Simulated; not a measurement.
# Simulated STM of Cr monolayer on Co(0001), started antiferromagnetic

Aim: Tersoff-Hamann images and vacuum spectra of Cr monolayer on Co(0001), started antiferromagnetic.

Program: an electronic-structure code. Level of theory: plane-wave DFT, PBE, built-in PAW, in the first sound run; inputs show where later runs differ. Results are calculated unless marked as measured.

Report form: the programs' logs are mostly left out.

## (1) Set-up

The cell holds 10 atoms: 8 Co and 2 Cr. Its edges and angles: a = 5.020 Å, b = 2.510 Å, c = 25.142 Å, α = 90.0°, β = 90.0°, γ = 60.0°. Vacuum lies along c.

## (2) Relaxation

The structure is relaxed first, because levels and dipoles at a surface follow the positions of the outer atoms.

The input, input.yaml:

```yaml
crystal:
  lattice:
    - [5.02, 0.0, 0.0]
    - [1.255, 2.1737237635, 0.0]
    - [0.0, 0.0, 25.14244]
  atoms:
    - { symbol: Co, position: [0.0, 0.0, 0.3380737908], spin: 1.7 }
    - { symbol: Co, position: [0.5, 0.0, 0.3380737908], spin: 1.7 }
    - { symbol: Co, position: [0.33333333, 0.66666667, 0.4190368954], spin: 1.7 }
    - { symbol: Co, position: [0.83333333, 0.66666667, 0.4190368954], spin: 1.7 }
    - { symbol: Co, position: [0.0, 0.0, 0.5], spin: 1.7 }
    - { symbol: Co, position: [0.5, 0.0, 0.5], spin: 1.7 }
    - { symbol: Co, position: [0.33333333, 0.66666667, 0.5809631046], spin: 1.7 }
    - { symbol: Co, position: [0.83333333, 0.66666667, 0.5809631046], spin: 1.7 }
    - { symbol: Cr, position: [0.0, 0.0, 0.6619262092], spin: 3.0 }
    - { symbol: Cr, position: [0.5, 0.0, 0.6619262092], spin: -3.0 }
magnetization:
  spin_polarized: true
kpoints:
  mp_grid: { grid: [7, 13, 1] }
hamiltonian:
  xc: pbe
scf:
  occupations: { method: fermi_dirac, width: 0.1 }
  convergence: { dr2_threshold: 1.0e-08 }
efield:
  axis: 3
  dipole_correction: true
  ramp_position: 0.97
  ramp_width: 0.06
relax:
  f_tol: 0.015
  max_steps: 90
  constraints: [{ sites: [0, 1, 2, 3] }]
output:
  write_potential: true
  write_density: true
  volumetric_format: npy
```

Launch:

```console
$ dft run input.yaml --threads 4 --pin off --max-ram 12288MiB --backend cpu --events-out ev --progress --plain --runs-dir out
```

The job ended after 18 min (4 threads of Arm Neoverse V1, shared host; peak memory 2.3 GiB; 72 min of CPU time).

Step by step:

```csv
step,energy less that of the first step (eV),largest force component (eV/Å)
1,0.0000,0.4787
2,-0.0285,0.3492
3,-0.0367,0.4143
4,-0.0551,0.0297
5,-0.0551,0.0210
6,-0.0552,0.0018
```

The atoms that moved most (Å):

```csv
atom,dx,dy,dz,length
Cr9,-0.001,0.001,-0.133,0.133
Cr10,-0.001,0.001,-0.133,0.133
Co8,-0.001,0.001,-0.033,0.034
Co7,0.000,0.001,-0.033,0.033
Co6,-0.002,0.002,-0.033,0.033
Co5,-0.001,0.002,-0.033,0.033
```

Numbers from this step:

| Property | Result |
| --- | --- |
| energy at zero smearing | -47760.5780 eV |
| total moment | 11.06 μB |
| work function, upper face | 5.260 eV |
| work function, lower face | 4.985 eV |
| dipole along the normal | -0.01656 e·Å |
| step between the vacuum levels | 0.2746 eV |

Site moment by atom:

```csv
atom,site moment (μB)
Co1,1.81
Co2,1.81
Co3,1.73
Co4,1.73
Co5,1.65
Co6,1.65
Co7,0.88
Co8,0.88
Cr9,-0.26
Cr10,-0.26
```

The relaxation took 6 steps and lowered the energy by 0.055 eV; the largest force on the free atoms ends at 0.0018 eV/Å.

The work function of the upper face is 5.26 eV.

## (3) Images and spectra

This step: plane-wave DFT, PBE, built-in PAW; Tersoff-Hamann images.

In the Tersoff-Hamann model the current follows the density of the states between the Fermi level and the bias, at the tip's place. That density is a faint tail, so the mesh is dense, empty bands are added and converged tightly, and narrow windows give the spectrum.

The input, input.yaml:

```yaml
crystal:
  lattice:
    - [5.02, 0.0, 0.0]
    - [1.255, 2.1737237635, 0.0]
    - [0.0, 0.0, 25.14244]
  atoms:
    - { symbol: Co, position: [0.0, 0.0, 0.3380737908], spin: 1.7 }
    - { symbol: Co, position: [0.5, 0.0, 0.3380737908], spin: 1.7 }
    - { symbol: Co, position: [0.33333333, 0.66666667, 0.4190368954], spin: 1.7 }
    - { symbol: Co, position: [0.83333333, 0.66666667, 0.4190368954], spin: 1.7 }
    - { symbol: Co, position: [-0.0004570973, 0.0007598931, 0.4987012733], spin: 1.7 }
    - { symbol: Co, position: [0.4994752232, 0.0008274502, 0.4986998253], spin: 1.7 }
    - { symbol: Co, position: [0.3331153661, 0.6671443931, 0.5796328476], spin: 1.7 }
    - { symbol: Co, position: [0.8330558735, 0.66720409, 0.5796314001], spin: 1.7 }
    - { symbol: Cr, position: [-0.0002289544, 0.0004936715, 0.6566289574], spin: 3.0 }
    - { symbol: Cr, position: [0.4997746418, 0.000482718, 0.6566378475], spin: -3.0 }
magnetization:
  spin_polarized: true
kpoints:
  mp_grid: { grid: [18, 30, 1] }
hamiltonian:
  xc: pbe
scf:
  occupations: { method: fermi_dirac, width: 0.05 }
  convergence: { dr2_threshold: 1.0e-09 }
  n_extra_bands: 22
efield:
  axis: 3
  dipole_correction: true
  ramp_position: 0.97
  ramp_width: 0.06
output:
  band_densities:
    - { e_range: [-0.1, 0] }
    - { e_range: [-0.5, 0] }
    - { e_range: [-1.0, 0] }
    - { e_range: [0, 0.1] }
    - { e_range: [0, 0.5] }
    - { e_range: [0, 1.0] }
    - { e_range: [-2.0, -1.8] }
    - { e_range: [-1.8, -1.6] }
    - { e_range: [-1.6, -1.4] }
    - { e_range: [-1.4, -1.2] }
    - { e_range: [-1.2, -1.0] }
    - { e_range: [-1.0, -0.8] }
    - { e_range: [-0.8, -0.6] }
    - { e_range: [-0.6, -0.4] }
    - { e_range: [-0.4, -0.2] }
    - { e_range: [-0.2, 0.0] }
    - { e_range: [0.0, 0.2] }
    - { e_range: [0.2, 0.4] }
    - { e_range: [0.4, 0.6] }
    - { e_range: [0.6, 0.8] }
    - { e_range: [0.8, 1.0] }
    - { e_range: [1.0, 1.2] }
    - { e_range: [1.2, 1.4] }
    - { e_range: [1.4, 1.6] }
    - { e_range: [1.6, 1.8] }
    - { e_range: [1.8, 2.0] }
  band_residual_tolerance: 0.0001
  dos: { projected: true, e_range: [-5, 4] }
  write_potential: true
  write_density: true
  volumetric_format: npy
```

Elapsed: 36 min, on 4 threads; peak memory 8.4 GiB.

Numbers from this step:

```yaml
energy_at_zero_smearing: -47760.5804 eV
total_moment: 11.07 μB
work_function_upper_face: 5.287 eV
work_function_lower_face: 4.984 eV
dipole_along_the_normal: -0.01830 e·Å
decay_constant_at_minus_0p1_v: 1.200 Å⁻¹
decay_constant_at_minus_0p5_v: 1.186 Å⁻¹
decay_constant_at_minus_1_v: 1.212 Å⁻¹
decay_constant_at_plus_0p1_v: 1.191 Å⁻¹
decay_constant_at_plus_0p5_v: 1.199 Å⁻¹
decay_constant_at_plus_1_v: 1.217 Å⁻¹
step_between_the_vacuum_levels: 0.3035 eV
```

Tip height over the top atom over a1 and a2. Constant current at the density 3.056e-04 e/Å^3, sample bias +0.5 V.

Ten even steps from '_' (2.989 Å) to '@' (3.013 Å):
```
@@@@##==::::--**%%@@@@##++::::--++%%
%%%%##++::..::++##@@@@##++::..::++##
##%%##++::....--**%%%%##++::....--**
####**==::____::++######++::____::++
++****==::____..--++##**==::____..--
==++++==::______::==++++==::______::
--++++==::..____::--++++==::..____..
::======::..____..--======::..____..
::--==----::....::::--==----::......
::--------::::::::----------::::::::
------------------------------------
====------====++++====------======++
++++==----==++****++++==----==++++**
##++==----==++######++==----==++####
##**++----==++##%%%%##++==--==++##%%
%%##++==--==++##@@@@##++==--==++##%%
@@%%**==----++##@@@@%%**==----++##@@
@@%%##==::::==##@@@@@@##==::::==##%%
```
Columns: a1 from 0 to 0.944; rows upwards: a2 from 0 to 0.944.

Tip height over the top atom over a1 and a2. Constant current at the density 2.774e-04 e/Å^3, sample bias +0.5 V, tip polarisation 0.4 along the up spin.

Values in Å, 12 rows by 16 columns, each cell a mean:
```
3.015 3.013 3.006 2.998 2.993 2.995 3.002 3.010 3.016 3.014 3.006 2.998 2.993 2.995 3.002 3.010
3.012 3.012 3.006 2.998 2.991 2.991 2.997 3.006 3.013 3.013 3.006 2.998 2.992 2.991 2.997 3.005
3.006 3.008 3.005 2.997 2.990 2.988 2.992 2.999 3.007 3.009 3.005 2.998 2.990 2.988 2.991 2.999
3.002 3.005 3.003 2.997 2.991 2.987 2.988 2.994 3.002 3.005 3.003 2.998 2.991 2.987 2.988 2.994
2.997 3.000 3.000 2.997 2.992 2.988 2.988 2.991 2.997 3.000 3.000 2.997 2.992 2.988 2.987 2.991
2.995 2.997 2.998 2.996 2.993 2.991 2.989 2.991 2.995 2.998 2.998 2.996 2.994 2.991 2.989 2.991
2.996 2.996 2.996 2.996 2.995 2.995 2.995 2.995 2.996 2.996 2.996 2.996 2.996 2.995 2.994 2.995
2.999 2.997 2.996 2.996 2.997 2.998 3.000 3.000 2.999 2.998 2.996 2.996 2.997 2.998 3.000 3.000
3.005 3.001 2.998 2.996 2.998 3.001 3.005 3.007 3.005 3.001 2.998 2.997 2.998 3.001 3.005 3.006
3.010 3.005 3.000 2.996 2.998 3.002 3.008 3.011 3.010 3.005 3.000 2.997 2.998 3.002 3.008 3.011
3.014 3.010 3.003 2.997 2.997 3.001 3.009 3.014 3.015 3.010 3.003 2.997 2.997 3.001 3.008 3.014
3.016 3.012 3.005 2.998 2.995 2.999 3.007 3.014 3.017 3.013 3.005 2.998 2.996 2.999 3.007 3.014
```
Columns: a1 from 0 to 0.944; rows upwards: a2 from 0 to 0.944.

Tip height over the top atom over a1 and a2. Constant current at the density 5.091e-04 e/Å^3, sample bias +1 V.

Values in Å, 12 rows by 16 columns, each cell a mean:
```
3.023 3.020 3.009 2.996 2.989 2.991 3.002 3.016 3.023 3.020 3.009 2.996 2.989 2.991 3.002 3.015
3.018 3.018 3.009 2.996 2.986 2.985 2.995 3.009 3.019 3.019 3.009 2.996 2.986 2.985 2.995 3.009
3.010 3.013 3.007 2.996 2.984 2.980 2.986 2.998 3.010 3.014 3.008 2.996 2.984 2.979 2.985 2.998
3.002 3.008 3.005 2.996 2.984 2.978 2.981 2.991 3.003 3.008 3.005 2.996 2.984 2.978 2.980 2.991
2.995 3.000 3.001 2.995 2.987 2.980 2.980 2.985 2.995 3.001 3.001 2.995 2.987 2.980 2.979 2.985
2.992 2.996 2.998 2.995 2.990 2.985 2.983 2.985 2.992 2.997 2.998 2.995 2.990 2.985 2.983 2.985
2.993 2.995 2.996 2.995 2.994 2.992 2.991 2.992 2.993 2.995 2.996 2.995 2.994 2.992 2.991 2.992
2.998 2.997 2.995 2.995 2.996 2.998 2.999 3.000 2.998 2.997 2.995 2.995 2.996 2.998 2.999 2.999
3.007 3.002 2.997 2.996 2.998 3.003 3.008 3.010 3.007 3.002 2.998 2.996 2.998 3.003 3.008 3.010
3.014 3.008 3.000 2.996 2.998 3.005 3.012 3.017 3.015 3.008 3.000 2.996 2.998 3.004 3.012 3.016
3.021 3.014 3.004 2.996 2.996 3.003 3.014 3.022 3.022 3.015 3.004 2.996 2.996 3.003 3.013 3.021
3.024 3.018 3.007 2.996 2.993 2.999 3.010 3.021 3.024 3.019 3.007 2.996 2.993 2.999 3.010 3.020
```
Columns: a1 from 0 to 0.944; rows upwards: a2 from 0 to 0.944.

Tip height over the top atom over a1 and a2. Constant current at the density 1.223e-03 e/Å^3, sample bias -1 V, tip polarisation 0.4 along the up spin.

Values in Å, 12 rows by 16 columns, each cell a mean:
```
2.987 2.989 2.995 3.001 3.005 3.004 2.998 2.991 2.987 2.989 2.995 3.001 3.005 3.004 2.998 2.991
2.990 2.990 2.995 3.001 3.005 3.006 3.001 2.995 2.990 2.990 2.995 3.001 3.005 3.006 3.002 2.995
2.995 2.993 2.996 3.001 3.006 3.008 3.005 3.001 2.995 2.993 2.996 3.001 3.006 3.008 3.005 3.001
2.999 2.996 2.997 3.002 3.006 3.009 3.008 3.004 2.999 2.996 2.997 3.002 3.006 3.009 3.008 3.004
3.003 3.000 3.000 3.003 3.005 3.008 3.008 3.006 3.003 3.000 3.000 3.003 3.005 3.008 3.008 3.006
3.005 3.003 3.002 3.003 3.005 3.006 3.007 3.006 3.004 3.003 3.002 3.003 3.005 3.006 3.007 3.006
3.004 3.004 3.004 3.004 3.004 3.003 3.003 3.003 3.003 3.004 3.004 3.004 3.004 3.003 3.003 3.003
3.001 3.003 3.004 3.004 3.003 3.001 3.000 3.000 3.001 3.003 3.004 3.004 3.003 3.001 3.000 3.000
2.996 3.000 3.003 3.004 3.002 2.999 2.996 2.994 2.996 3.000 3.003 3.004 3.002 2.999 2.996 2.994
2.992 2.996 3.001 3.004 3.002 2.998 2.994 2.991 2.992 2.996 3.001 3.004 3.002 2.998 2.994 2.991
2.988 2.992 2.998 3.003 3.003 2.999 2.993 2.988 2.988 2.992 2.998 3.003 3.003 2.999 2.993 2.988
2.986 2.990 2.996 3.002 3.004 3.001 2.995 2.988 2.986 2.990 2.996 3.002 3.004 3.001 2.995 2.988
```
Columns: a1 from 0 to 0.944; rows upwards: a2 from 0 to 0.944.

Density over a1 and a2. Constant height 5 Å over the top atom, sample bias -0.5 V, tip polarisation 0.4 along the up spin.

Ten even steps from '_' (7.90 × 1e-6 e/Å³) to '@' (7.92 × 1e-6 e/Å³):
```
____--**##%%##++::____--**######++::
....--++######++--..__--++######++--
::::--++######**++::..--++######**++
==--==++########++==----++########++
++++++**####**####++++++**##****####
##****######**######****######**####
############**################**####
%%%%%%%%%%########%%%%%%%%%%########
%%@@@@@@%%%%######%%@@@@@@%%%%######
%%@@@@@@@@%%######%%@@@@@@@@%%######
##%%@@@@@@%%##**####%%@@@@@@%%##**##
##%%@@@@@@%%##++++##%%@@@@@@%%##++++
++##%%@@@@%%**++==++##%%@@@@%%**++++
==##%%@@@@%%**==--==**%%@@@@%%**==--
::++##%%@@%%**--..::++##%%@@%%**--..
..--**%%%%%%**--....--**%%%%%%**--..
__::++##%%%%##--____::++##%%%%##--__
__..==##%%%%##==..__..==##%%%%##==..
```
Columns: a1 from 0 to 0.944; rows upwards: a2 from 0 to 0.944.

Table of local density of states 4 A over the top atom by energy, zero at the Fermi level; values in e/(Å³ eV):

```
energy (eV)  mean over the cell  over the first top atom  over the second top atom  over Cr (atom 9)  over Co (atom 7)
      -1.90              3.5e-6                   3.5e-6                    3.5e-6            3.5e-6            3.6e-6
      -1.70              8.8e-6                   8.5e-6                    8.5e-6            8.5e-6            8.9e-6
      -1.50              1.8e-5                   1.7e-5                    1.7e-5            1.7e-5            1.8e-5
      -1.30              1.2e-5                   1.1e-5                    1.1e-5            1.1e-5            1.2e-5
      -1.10              1.4e-5                   1.4e-5                    1.4e-5            1.4e-5            1.4e-5
      -0.90              1.8e-5                   1.7e-5                    1.7e-5            1.7e-5            1.8e-5
      -0.70              4.3e-5                   4.2e-5                    4.2e-5            4.2e-5            4.4e-5
      -0.50              1.2e-4                   1.2e-4                    1.2e-4            1.2e-4            1.3e-4
      -0.30              2.5e-4                   2.5e-4                    2.5e-4            2.5e-4            2.5e-4
      -0.10              9.4e-5                   9.4e-5                    9.4e-5            9.4e-5            9.4e-5
      -0.05              9.5e-5                   9.5e-5                    9.5e-5            9.5e-5            9.5e-5
       0.05              8.4e-5                   8.4e-5                    8.4e-5            8.4e-5            8.4e-5
       0.10              7.1e-5                   7.1e-5                    7.1e-5            7.1e-5            7.0e-5
       0.30              5.2e-5                   5.2e-5                    5.3e-5            5.2e-5            5.2e-5
       0.50              4.2e-5                   4.3e-5                    4.3e-5            4.3e-5            4.2e-5
       0.70              3.4e-5                   3.5e-5                    3.5e-5            3.5e-5            3.3e-5
       0.90              3.0e-5                   3.1e-5                    3.1e-5            3.1e-5            2.8e-5
       1.10              2.7e-5                   3.0e-5                    3.0e-5            3.0e-5            2.6e-5
       1.30              2.6e-5                   2.9e-5                    2.9e-5            2.9e-5            2.4e-5
       1.50              2.4e-5                   2.4e-5                    2.4e-5            2.4e-5            2.4e-5
       1.70              5.0e-5                   5.1e-5                    5.1e-5            5.1e-5            5.0e-5
       1.90              8.0e-5                   8.1e-5                    8.1e-5            8.1e-5            8.0e-5
```

Table of spin polarisation of the vacuum states at 4 A by energy, zero at the Fermi level:

```
energy (eV)  mean over the cell  over the first top atom  over the second top atom  over Cr (atom 9)  over Co (atom 7)
      -1.90              -0.599                   -0.614                    -0.614            -0.614            -0.597
      -1.70              -0.394                   -0.405                    -0.404            -0.405            -0.391
      -1.50              0.0802                   0.0750                    0.0752            0.0750            0.0865
      -1.30              -0.326                   -0.346                    -0.347            -0.346            -0.309
      -1.10              -0.410                   -0.419                    -0.419            -0.419            -0.407
      -0.90              -0.246                   -0.240                    -0.240            -0.240            -0.249
      -0.70             -0.0429                  -0.0524                   -0.0530           -0.0524           -0.0385
      -0.50               0.566                    0.567                     0.567             0.567             0.564
      -0.30               0.187                    0.187                     0.187             0.187             0.187
      -0.10              -0.313                   -0.309                    -0.309            -0.309            -0.315
      -0.05              -0.427                   -0.423                    -0.424            -0.423            -0.429
       0.05              -0.547                   -0.542                    -0.544            -0.542            -0.550
       0.10              -0.529                   -0.524                    -0.525            -0.524            -0.532
       0.30             -0.0373                  -0.0313                   -0.0307           -0.0313           -0.0413
       0.50              0.0411                   0.0449                    0.0448            0.0449            0.0412
       0.70              -0.122                   -0.119                    -0.118            -0.119            -0.122
       0.90              0.0223                   0.0163                    0.0174            0.0163            0.0244
       1.10              0.0471                   0.0528                    0.0540            0.0528            0.0380
       1.30              -0.113                   -0.137                    -0.136            -0.137           -0.0982
       1.50             -0.0977                   -0.100                   -0.0990            -0.100           -0.0901
       1.70              -0.223                   -0.215                    -0.215            -0.215            -0.221
       1.90              -0.145                   -0.143                    -0.143            -0.143            -0.143
```

States from -0.1 to 0 eV. The planar mean of the window's density by height over the top atom:

```
height over the top atom (Å)  planar mean of the window's density (e/Å³)
                        1.50                                     0.00219
                        1.75                                     0.00142
                        2.00                                      8.7e-4
                        2.25                                      5.2e-4
                        2.50                                      3.0e-4
                        2.75                                      1.7e-4
                        3.00                                      9.9e-5
                        3.25                                      5.6e-5
                        3.50                                      3.1e-5
                        3.75                                      1.7e-5
                        4.00                                      9.5e-6
                        4.25                                      5.2e-6
                        4.50                                      2.8e-6
                        4.75                                      1.5e-6
                        5.00                                      8.2e-7
                        5.25                                      4.4e-7
                        5.50                                      2.4e-7
                        5.75                                      1.3e-7
                        6.00                                      6.8e-8
                        6.25                                      3.6e-8
                        6.50                                      1.9e-8
                        6.75                                      1.0e-8
                        7.00                                      5.5e-9
```

Projected DOS per atom over height of the atomic layer and energy from the Fermi level. Layers: Co2 Co2 Co2 Co2 Cr2 from below.

Values in states/eV, 22 rows by 5 columns, each cell a mean:
```
0.11 0.15 0.14 0.16 0.29
0.15 0.17 0.16 0.19 0.37
0.18 0.21 0.17 0.21 0.60
0.22 0.21 0.20 0.22 0.70
0.27 0.25 0.25 0.24 0.77
0.32 0.29 0.29 0.40 1.87
0.85 0.99 0.98 1.10 3.13
1.69 1.89 1.60 1.24 1.93
1.36 1.12 1.06 1.25 1.92
1.22 0.76 1.12 0.93 1.31
1.14 0.94 1.02 1.37 1.84
2.71 2.80 2.76 2.40 2.94
2.90 2.36 2.38 2.36 1.75
2.50 1.87 1.69 2.35 1.36
2.06 1.54 1.78 1.53 0.60
2.91 2.44 2.48 2.00 1.14
1.73 1.66 1.72 1.69 0.92
1.25 1.62 1.63 1.88 1.09
1.28 1.44 1.25 1.54 0.74
0.79 1.16 1.26 1.61 0.74
0.75 1.29 1.11 0.89 0.39
0.39 0.80 0.78 0.45 0.22
```
Columns: height of the atomic layer (Å) from 8.5 to 16.5; rows upwards: energy from the Fermi level (eV) from -4.97 to 3.92.

Site moment by atom:

| atom | site moment (μB) |
| --- | --- |
| Co1 | 1.81 |
| Co2 | 1.81 |
| Co3 | 1.74 |
| Co4 | 1.74 |
| Co5 | 1.66 |
| Co6 | 1.66 |
| Co7 | 0.89 |
| Co8 | 0.89 |
| Cr9 | -0.28 |
| Cr10 | -0.28 |

Spin density in the ca plane at fractional y = 0.000, with atoms of Co and Cr within 0.2 Å of it.

Ten even steps from '0' (-0.4 e/Å³) to '9' (5.6 e/Å³), each cell a mean:
```
01352000000002520000000000000000000000000000
00010000000000100000000000000000000000000000
00000000000000000000000000000000000000000000
00000000000000000000000000000000000000000000
00010000000000100000000000000000000000000000
01352000000002520000000000000000000000000000
01593000000014930000000000000000000000000000
00121000000001210000000000000000000000000000
00000000000000000000000000000000000000000000
00000000000000000000000000000000000000000000
00000000000000000000000000000000000000000000
00121000000001210000000000000000000000000000
01593000000014930000000000000000000000000000
```
Columns run along c (16.0 Å, from fractional 0.30 to 0.94 of the cell), rows up along a (5.0 Å). Atoms in or near the plane, at fractional coordinates: Co at (0.34, 0.00), Co at (0.34, 0.50), Co at (0.50, 0.00), Co at (0.50, 0.50), Cr at (0.66, 0.00), Cr at (0.66, 0.50).

(Continued in part 2 of 2.)

[Logs are printed without paths, hosts, clocks, repeated set-up lines and the standing remarks that a program may print on its own settings, such as how far it seeks lower states.]

[Hosts, paths, dates, database ids (printed as entryN), source tags and the programs' standing remarks are cut or masked in the printed files.]
